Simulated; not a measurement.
# N on V(110): change of the work function, part 2 of 5

Aim: the work function of V(110) at several coverages of N (top site), and the dipole that each adsorbate carries.

Plane-wave DFT, LDA, built-in PAW (the session's first sound run).

So far, work function, upper face (eV): step 2 (the clean slab) 4.85.

## Step 3: Adsorbate added, k-mesh 4×4×1, coverage 0.111 ML

System of this step: V36N (N/V(110)). The cell holds 37 atoms: 36 V and 1 N. Its edges and angles: a = 7.846 Å, b = 7.846 Å, c = 26.217 Å, α = 90.0°, β = 90.0°, γ = 70.5°. Vacuum lies along c.

The clean slab as it ended is repeated in the plane and the adsorbate is set on one face; the cell's size fixes the coverage, and the k-mesh shrinks with it to keep the sampling density about even. Adsorbate and upper layers relax, since the dipole depends on the height.

The input, input.yaml:

```yaml
crystal:
  lattice:
    - [6.4063874376, -4.53, 0.0]
    - [6.4063874376, 4.53, 0.0]
    - [0.0, 0.0, 26.2172987477]
  atoms:
    - { symbol: V, position: [0.0, 0.0, 0.343284794] }
    - { symbol: V, position: [0.1666666667, 0.1666666667, 0.4247372159] }
    - { symbol: V, position: [0.0, 0.0, 0.5005026324] }
    - { symbol: V, position: [0.1666666667, 0.1666666667, 0.571275435] }
    - { symbol: V, position: [0.0, 0.3333333333, 0.343284794] }
    - { symbol: V, position: [0.1666666667, 0.5, 0.4247372159] }
    - { symbol: V, position: [0.0, 0.3333333333, 0.5005026324] }
    - { symbol: V, position: [0.1666666667, 0.5, 0.571275435] }
    - { symbol: V, position: [0.0, 0.6666666667, 0.343284794] }
    - { symbol: V, position: [0.1666666667, 0.8333333333, 0.4247372159] }
    - { symbol: V, position: [0.0, 0.6666666667, 0.5005026324] }
    - { symbol: V, position: [0.1666666667, 0.8333333333, 0.571275435] }
    - { symbol: V, position: [0.3333333333, 0.0, 0.343284794] }
    - { symbol: V, position: [0.5, 0.1666666667, 0.4247372159] }
    - { symbol: V, position: [0.3333333333, 0.0, 0.5005026324] }
    - { symbol: V, position: [0.5, 0.1666666667, 0.571275435] }
    - { symbol: V, position: [0.3333333333, 0.3333333333, 0.343284794] }
    - { symbol: V, position: [0.5, 0.5, 0.4247372159] }
    - { symbol: V, position: [0.3333333333, 0.3333333333, 0.5005026324] }
    - { symbol: V, position: [0.5, 0.5, 0.571275435] }
    - { symbol: V, position: [0.3333333333, 0.6666666667, 0.343284794] }
    - { symbol: V, position: [0.5, 0.8333333333, 0.4247372159] }
    - { symbol: V, position: [0.3333333333, 0.6666666667, 0.5005026324] }
    - { symbol: V, position: [0.5, 0.8333333333, 0.571275435] }
    - { symbol: V, position: [0.6666666667, 0.0, 0.343284794] }
    - { symbol: V, position: [0.8333333333, 0.1666666667, 0.4247372159] }
    - { symbol: V, position: [0.6666666667, 0.0, 0.5005026324] }
    - { symbol: V, position: [0.8333333333, 0.1666666667, 0.571275435] }
    - { symbol: V, position: [0.6666666667, 0.3333333333, 0.343284794] }
    - { symbol: V, position: [0.8333333333, 0.5, 0.4247372159] }
    - { symbol: V, position: [0.6666666667, 0.3333333333, 0.5005026324] }
    - { symbol: V, position: [0.8333333333, 0.5, 0.571275435] }
    - { symbol: V, position: [0.6666666667, 0.6666666667, 0.343284794] }
    - { symbol: V, position: [0.8333333333, 0.8333333333, 0.4247372159] }
    - { symbol: V, position: [0.6666666667, 0.6666666667, 0.5005026324] }
    - { symbol: V, position: [0.8333333333, 0.8333333333, 0.571275435] }
    - { symbol: "N", position: [0.1666666667, 0.1666666667, 0.656715206] }
kpoints:
  mp_grid: { grid: [4, 4, 1] }
hamiltonian:
  xc: lda
scf:
  occupations: { method: fermi_dirac, width: 0.1 }
  convergence: { dr2_threshold: 1.0e-08 }
efield:
  axis: 3
  dipole_correction: true
  ramp_position: 0.97
  ramp_width: 0.06
relax:
  f_tol: 0.02
  max_steps: 60
  constraints:
    - { sites: [0, 1, 4, 5, 8, 9, 12, 13, 16, 17, 20, 21, 24, 25, 28, 29, 32, 33] }
output:
  bader: true
  write_potential: true
  write_density: true
  volumetric_format: npy
```

On the command line:

```
> dft run input.yaml --threads 4 --pin off --max-ram 12288MiB --backend cpu --events-out ev --progress --plain --runs-dir out
```

Numbers of over 12 decimals in the logs are rounded to 6 here.

The program printed:

```text
[...]
Crystal: 37 atoms, lattice volume = 1521.701 Å³
Basis set: ecut = 420 eV, 29697 PW (Γ)
Bands: 284, of which v1, the nominal top of the filled ones, is band 237 counted from 1 (236 counted from 0)
Symmetry: 4 space group operations
[...]
k-points: 7 of 16
[...]
SCF iter   1: F=—  HF=-103326.611706 eV  |F-HF|=—  |Δ(HF+E_count)|=         —  Δρ=1.76e-2  dr2=7.01e1  ethr=1.77e-3  p=-0.161 e·Å  D=-1.91e-2 V/Å  ΔV_dip=0.50 eV  dr2_dipole=2.56e1  V_vac-E_F(+/−)=5.69/5.19 eV  ⟨swp⟩=11.6  Hψ=10937  notcnv=0
[...]
SCF iter  11: F=-103325.992155 eV  HF=-103325.992155 eV  |F-HF|=3.00e-9  |Δ(HF+E_count)|=   1.28e-8  Δρ=2.85e-7  dr2=2.25e-9  ethr=2.11e-12  p=-0.246 e·Å  D=-2.93e-2 V/Å  ΔV_dip=0.77 eV  dr2_dipole=4.04e-11  V_vac-E_F(+/−)=5.78/5.02 eV  ⟨swp⟩=10.4  Hψ=13050  notcnv=0
SCF 1 converged in 11 iterations: F = -103325.992155 eV  dr2 = 2.25e-9
[...]
relax step   1: F+E_penalty+E_count = -103325.99215526 eV  Δ(F+E_penalty+E_count) = +0.000e0 eV  max|allowed force component| = 5.444e0 eV/Å  Δτ_max = 0.0000 Å  (11 SCF iters, accepted)
[...]
iter 1 solved again at ethr=5.48e-4 eV; its pass at ethr=3.10e-3 eV (dr2=2.59e0 eV) is discarded
[...]
SCF iter  10: F=-103327.532341 eV  HF=-103327.532341 eV  |F-HF|=2.62e-10  |Δ(HF+E_count)|=   6.31e-8  Δρ=5.05e-7  dr2=4.77e-9  ethr=2.11e-12  p=-0.210 e·Å  D=-2.50e-2 V/Å  ΔV_dip=0.66 eV  dr2_dipole=2.04e-11  V_vac-E_F(+/−)=5.67/5.01 eV  ⟨swp⟩=10.6  Hψ=13230  notcnv=0
SCF 2 converged in 10 iterations: F = -103327.532341 eV  dr2 = 4.77e-9
[...]
relax step   2: F+E_penalty+E_count = -103327.53234115 eV  Δ(F+E_penalty+E_count) = -1.540e0 eV  max|allowed force component| = 5.559e0 eV/Å  Δτ_max = 0.1948 Å  (10 SCF iters, accepted)
[...]
SCF iter  10: F=-103328.508568 eV  HF=-103328.508568 eV  |F-HF|=3.20e-9  |Δ(HF+E_count)|=   2.18e-8  Δρ=6.24e-7  dr2=8.09e-9  ethr=2.11e-12  p=-0.149 e·Å  D=-1.77e-2 V/Å  ΔV_dip=0.46 eV  dr2_dipole=3.45e-11  V_vac-E_F(+/−)=5.47/5.01 eV  ⟨swp⟩=10.1  Hψ=12917  notcnv=0
SCF 3 converged in 10 iterations: F = -103328.508568 eV  dr2 = 8.09e-9
relax step   3: F+E_penalty+E_count = -103328.50856832 eV  Δ(F+E_penalty+E_count) = -9.762e-1 eV  max|allowed force component| = 3.782e0 eV/Å  Δτ_max = 0.1946 Å  (10 SCF iters, accepted)
[...]
relax step   4: F+E_penalty+E_count = -103328.71169382 eV  Δ(F+E_penalty+E_count) = -2.031e-1 eV  max|allowed force component| = 4.056e0 eV/Å  Δτ_max = 0.1946 Å  (11 SCF iters, accepted)
[...]
relax step   5: F+E_penalty+E_count = -103328.88349372 eV  Δ(F+E_penalty+E_count) = -1.718e-1 eV  max|allowed force component| = 1.149e0 eV/Å  Δτ_max = 0.2000 Å  (11 SCF iters, accepted)
[...]
relax step   6: F+E_penalty+E_count = -103328.92095352 eV  Δ(F+E_penalty+E_count) = -3.746e-2 eV  max|allowed force component| = 2.560e-1 eV/Å  Δτ_max = 0.1024 Å  (10 SCF iters, accepted)
SCF iter   1: F=—  HF=-103328.936660 eV  |F-HF|=—  |Δ(HF+E_count)|=         —  Δρ=2.05e-3  dr2=1.71e-1  ethr=3.37e-4  p=-0.073 e·Å  D=-8.67e-3 V/Å  ΔV_dip=0.23 eV  dr2_dipole=1.30e-2  V_vac-E_F(+/−)=5.24/5.01 eV  ⟨swp⟩=2.3  Hψ=3326  notcnv=0
[...]
SCF iter   9: F=-103328.925689 eV  HF=-103328.925689 eV  |F-HF|=5.05e-9  |Δ(HF+E_count)|=   3.94e-8  Δρ=4.01e-7  dr2=2.40e-9  ethr=2.11e-12  p=-0.065 e·Å  D=-7.71e-3 V/Å  ΔV_dip=0.20 eV  dr2_dipole=5.39e-11  V_vac-E_F(+/−)=5.21/5.01 eV  ⟨swp⟩=10.0  Hψ=12746  notcnv=0
SCF 7 converged in 9 iterations: F = -103328.925689 eV  dr2 = 2.40e-9
relax step   7: F+E_penalty+E_count = -103328.92568923 eV  Δ(F+E_penalty+E_count) = -4.736e-3 eV  max|allowed force component| = 1.719e-2 eV/Å  Δτ_max = 0.0320 Å  (9 SCF iters, accepted)
NSCF: frozen V_eff on 7 k-points
the band table was solved once a step of the walk had ended and its energy, with any forces and stress, was formed, with the checks that follow a solve (7367 applications of the Hamiltonian). They found nothing against the state; the energy, forces and stress were not computed again (output.eigenvalues in the input reference)
[...]
SCF converged after 9 iterations
Free energy (F): -103328.925689 eV
[...]
Internal energy: -103327.032045 eV  (E = F + TS)
E sigma→0 (E₀):  -103327.978867 eV
Entropy (-TS):   -1.893644 eV (-51.180 meV/atom)
Fermi energy:    1.904532 eV
Dipole field:    D = -0.007709 V/Å  (p = -0.064829 e·Å, saw-weighted, corrected)
Work function:   Φ+ = 5.2113 eV   Φ− = 5.0092 eV
[...]
--- Forces (eV/Å), atoms counted from 1 ---
  atom   1  V     -0.00541375     0.00000000     1.04399798
  atom   2  V      0.00000000     0.00000000    -0.69726817
  atom   3  V      0.01719206     0.00000000     0.00144232
  atom   4  V      0.00000000     0.00000000    -0.00193877
  atom   5  V      0.00000000    -0.02471594     0.96545328
  atom   6  V      0.03381182    -0.05811262    -1.02956562
  atom   7  V      0.00000000     0.01297245    -0.00482322
  atom   8  V     -0.00259779    -0.01369535    -0.00496393
  atom   9  V      0.02204019    -0.02091330     1.01238271
  atom  10  V     -0.03381182     0.05811262    -1.02956562
  atom  11  V      0.00338597     0.01110882    -0.00032848
  atom  12  V      0.00259779     0.01369535    -0.00496393
  atom  13  V      0.00000000     0.02471594     0.96545328
  atom  14  V      0.03381182     0.05811262    -1.02956562
  atom  15  V      0.00000000    -0.01297245    -0.00482322
  atom  16  V     -0.00259779     0.01369535    -0.00496393
  atom  17  V      0.00541375     0.00000000     1.04399798
  atom  18  V     -0.05552615     0.00000000    -1.05767862
  atom  19  V     -0.01719206     0.00000000     0.00144232
  atom  20  V     -0.00675114     0.00000000     0.00421762
  atom  21  V     -0.02204019     0.02091330     1.01238271
  atom  22  V      0.00000000     0.01403760    -1.12061195
  atom  23  V     -0.00338597    -0.01110882    -0.00032848
  atom  24  V      0.00000000    -0.00199063     0.01488987
  atom  25  V      0.02204019     0.02091330     1.01238271
  atom  26  V     -0.03381182    -0.05811262    -1.02956562
  atom  27  V      0.00338597    -0.01110882    -0.00032848
  atom  28  V      0.00259779    -0.01369535    -0.00496393
  atom  29  V     -0.02204019    -0.02091330     1.01238271
  atom  30  V      0.00000000    -0.01403760    -1.12061195
  atom  31  V     -0.00338597     0.01110882    -0.00032848
  atom  32  V      0.00000000     0.00199063     0.01488987
  atom  33  V      0.00000000     0.00000000     1.07403307
  atom  34  V      0.05552615     0.00000000    -1.05767862
  atom  35  V      0.00000000     0.00000000     0.01643802
  atom  36  V      0.00675114     0.00000000     0.00421762
  atom  37  N      0.00000000     0.00000000     0.00380006
  max |Σ_I F_I| component: 1.06e-3 eV/Å
--- Band table (eV; the first three rows and the last of 7) ---
  k-point 0: bands = [... 233 lower, 1.9073, 1.9412, 1.9646, 1.9681, 1.9785, 2.0051, 2.0245, 2.0646, ... 43 higher]
  k-point 1: bands = [... 233 lower, 1.7910, 1.8585, 1.8926, 1.9238, 1.9745, 2.0183, 2.0588, 2.0990, ... 43 higher]
  k-point 2: bands = [... 233 lower, 1.7769, 1.8383, 1.8639, 1.8947, 1.9186, 1.9265, 1.9885, 2.0030, ... 43 higher]
  k-point 6: bands = [... 233 lower, 1.7568, 1.7715, 1.7996, 1.8360, 1.8567, 1.8588, 1.8743, 1.8788, ... 43 higher]
--- Relaxed structure (7 steps of the walk, 7 accepted, 0 SCFs on fresh bases) ---
  F+E_penalty+E_count = -103328.92568923 eV   max|allowed force component| = 1.719e-2 eV/Å
  atoms:
    - { symbol: V, position: [1.6666659794015235e-11, 1.6666659794015235e-11, 0.343285] }
    - { symbol: V, position: [0.166667, 0.166667, 0.424737] }
    - { symbol: V, position: [-0.00258237, -0.00258237, 0.501117] }
    - { symbol: V, position: [0.166667, 0.166667, 0.569805] }
    - { symbol: V, position: [1.6666695801248466e-11, 0.333333, 0.343285] }
    - { symbol: V, position: [0.166667, 0.500000, 0.424737] }
    - { symbol: V, position: [-0.011216, 0.344550, 0.499144] }
    - { symbol: V, position: [0.171698, 0.505872, 0.573059] }
    - { symbol: V, position: [1.666672355682408e-11, 0.666667, 0.343285] }
    - { symbol: V, position: [0.166667, 0.833333, 0.424737] }
    - { symbol: V, position: [0.000622337, 0.666784, 0.500876] }
    - { symbol: V, position: [0.161635, 0.827461, 0.573059] }
    - { symbol: V, position: [0.333333, 1.6666695801248466e-11, 0.343285] }
    - { symbol: V, position: [0.500000, 0.166667, 0.424737] }
    - { symbol: V, position: [0.344550, -0.011216, 0.499144] }
    - { symbol: V, position: [0.505872, 0.171698, 0.573059] }
    - { symbol: V, position: [0.333333, 0.333333, 0.343285] }
    - { symbol: V, position: [0.500000, 0.500000, 0.424737] }
    - { symbol: V, position: [0.335916, 0.335916, 0.501117] }
    - { symbol: V, position: [0.503669, 0.503669, 0.571815] }
    - { symbol: V, position: [0.333333, 0.666667, 0.343285] }
    - { symbol: V, position: [0.500000, 0.833333, 0.424737] }
    - { symbol: V, position: [0.332711, 0.666549, 0.500876] }
    - { symbol: V, position: [0.500484, 0.832849, 0.571631] }
    - { symbol: V, position: [0.666667, 1.666672355682408e-11, 0.343285] }
    - { symbol: V, position: [0.833333, 0.166667, 0.424737] }
    - { symbol: V, position: [0.666784, 0.000622337, 0.500876] }
    - { symbol: V, position: [0.827461, 0.161635, 0.573059] }
    - { symbol: V, position: [0.666667, 0.333333, 0.343285] }
    - { symbol: V, position: [0.833333, 0.500000, 0.424737] }
    - { symbol: V, position: [0.666549, 0.332711, 0.500876] }
    - { symbol: V, position: [0.832849, 0.500484, 0.571631] }
    - { symbol: V, position: [0.666667, 0.666667, 0.343285] }
    - { symbol: V, position: [0.833333, 0.833333, 0.424737] }
    - { symbol: V, position: [0.666667, 0.666667, 0.499741] }
    - { symbol: V, position: [0.829665, 0.829665, 0.571815] }
    - { symbol: N, position: [0.166667, 0.166667, 0.631623] }
--- Bader charges: 37 sites ---
  site symbol  charge [e]  shift [e]
     0      V     -0.0758     0.0001
     1      V      0.0810     0.0000
     2      V      0.0559     0.0001
     3      V      0.4824     0.0056
     4      V     -0.0757     0.0000
     5      V      0.0812     0.0000
     6      V     -0.0024     0.0000
     7      V      0.0126     0.0000
     8      V     -0.0781     0.0001
     9      V      0.0812     0.0000
    10      V      0.0929     0.0002
    11      V      0.0126     0.0000
    12      V     -0.0757     0.0000
    13      V      0.0812     0.0000
    14      V     -0.0024     0.0000
    15      V      0.0125     0.0000
    16      V     -0.0758     0.0001
    17      V      0.0813     0.0000
    18      V      0.0559     0.0001
    19      V     -0.0737     0.0001
    20      V     -0.0781     0.0001
    21      V      0.0631     0.0003
    22      V      0.0929     0.0002
    23      V     -0.0110     0.0001
    24      V     -0.0781     0.0001
    25      V      0.0812     0.0000
    26      V      0.0929     0.0002
    27      V      0.0125     0.0000
    28      V     -0.0781     0.0001
    29      V      0.0631     0.0003
    30      V      0.0929     0.0002
    31      V     -0.0110     0.0001
    32      V     -0.0690     0.0002
    33      V      0.0813     0.0000
    34      V      0.1089     0.0001
    35      V     -0.0737     0.0001
    36      N     -0.9606     0.0051
  estimated error of the sums over rays = 8.7e-4 e
```

Elapsed: 18 min, on 4 threads of Arm Neoverse V1, shared host; peak memory 7.8 GiB; 73 min of CPU time.

This run has no spin polarisation although its electron count is odd.

The steps of the relaxation:

```
step  energy less that of the first step (eV)  largest force component (eV/Å)
   1                                   0.0000                          5.4441
   2                                  -1.5402                          5.5593
   3                                  -2.5164                          3.7824
   4                                  -2.7195                          4.0563
   5                                  -2.8913                          1.1487
   6                                  -2.9288                          0.2560
   7                                  -2.9335                          0.0172
```

Forces are held to the 4 operations that the run works with; a distortion that breaks them can't arise in this run.

The atoms that moved most (Å):

```
atom      dx      dy      dz  length
 N37   0.000   0.000  -0.658   0.658
  V7   0.000   0.102  -0.036   0.108
 V15   0.000  -0.102  -0.036   0.108
 V12  -0.070  -0.004   0.047   0.084
 V16   0.070  -0.004   0.047   0.084
 V28  -0.070   0.004   0.047   0.084
  V8   0.070   0.004   0.047   0.084
 V36  -0.047   0.000   0.014   0.049
```

Final coordinates:

```xyz
37
Lattice="6.4064 -4.5300 0.0000 6.4064 4.5300 0.0000 0.0000 0.0000 26.2173" Properties=species:S:1:pos:R:3
V     0.0000    0.0000    9.0000
V     2.1355    0.0000   11.1355
V    -0.0331    0.0000   13.1379
V     2.1355    0.0000   14.9387
V     2.1355    1.5100    9.0000
V     4.2709    1.5100   11.1355
V     2.1355    1.6116   13.0862
V     4.3408    1.5138   15.0241
V     4.2709    3.0200    9.0000
V     6.4064    3.0200   11.1355
V     4.2757    3.0177   13.1316
V     6.3365    3.0162   15.0241
V     2.1355   -1.5100    9.0000
V     4.2709   -1.5100   11.1355
V     2.1355   -1.6116   13.0862
V     4.3408   -1.5138   15.0241
V     4.2709    0.0000    9.0000
V     6.4064    0.0000   11.1355
V     4.3040    0.0000   13.1379
V     6.4534    0.0000   14.9915
V     6.4064    1.5100    9.0000
V     8.5418    1.5100   11.1355
V     6.4016    1.5123   13.1316
V     8.5418    1.5056   14.9866
V     4.2709   -3.0200    9.0000
V     6.4064   -3.0200   11.1355
V     4.2757   -3.0177   13.1316
V     6.3365   -3.0162   15.0241
V     6.4064   -1.5100    9.0000
V     8.5418   -1.5100   11.1355
V     6.4016   -1.5123   13.1316
V     8.5418   -1.5056   14.9866
V     8.5418    0.0000    9.0000
V    10.6773    0.0000   11.1355
V     8.5418    0.0000   13.1019
V    10.6303    0.0000   14.9915
N     2.1355    0.0000   16.5595
```

This step gave:

```
energy at zero smearing        : -103327.9789 eV
work function, upper face      : 5.211 eV
work function, lower face      : 5.009 eV
dipole along the normal        : -0.06483 e·Å
step between the vacuum levels : 0.2021 eV
```

Running mean over 2.135 Å of the planar mean; the ramp of the sawtooth is left out. Table of electron's electrostatic potential energy less the Fermi level by z:

```
z (Å)  electron's electrostatic potential energy less the Fermi level (eV)
  3.5                                                                 5.01
  4.0                                                                 5.01
  4.5                                                                 5.01
  5.0                                                                 5.00
  5.5                                                                 4.97
  6.0                                                                 4.88
  6.5                                                                 4.59
  7.0                                                                 3.75
  7.5                                                                 1.19
  8.0                                                                -2.78
  8.5                                                                -6.31
  9.0                                                                -7.67
  9.5                                                                -7.66
 10.0                                                                -7.55
 10.5                                                                -7.52
 11.0                                                                -7.63
 11.5                                                                -8.20
 12.0                                                                -8.62
 12.5                                                                -8.52
 13.0                                                                -8.10
 13.5                                                                -8.86
 14.0                                                                -9.44
 14.5                                                                -9.20
 15.0                                                                -8.12
 15.5                                                                -6.63
 16.0                                                                -3.30
 16.5                                                                0.651
 17.0                                                                 3.25
 17.5                                                                 4.33
 18.0                                                                 4.94
 18.5                                                                 5.15
 19.0                                                                 5.20
 19.5                                                                 5.21
 20.0                                                                 5.21
 20.5                                                                 5.21
 21.0                                                                 5.21
 21.5                                                                 5.21
 22.0                                                                 5.21
 22.5                                                                 5.21
 23.0                                                                 5.21
```

The relaxation took 7 steps and lowered the energy by 2.9 eV; the largest force on the free atoms ends at 0.017 eV/Å.

The covered face has 5.21 eV, +0.36 eV against the clean one; the bare back face has moved by -0.01 eV, a measure of how thin the slab is.

(Part 2 of 5 ends here.)

[Logs are printed without paths, hosts, clocks, repeated set-up lines and the standing remarks that a program may print on its own settings, such as how far it seeks lower states.]

[Hosts, paths, dates, database ids (printed as entryN), source tags and the programs' standing remarks are cut or masked in the printed files.]

[Maps of the electrostatic potential energy from the program leave out the sawtooth potential of an applied field or a dipole correction, so their vacuum need not be flat; planar profiles and work functions include it.]
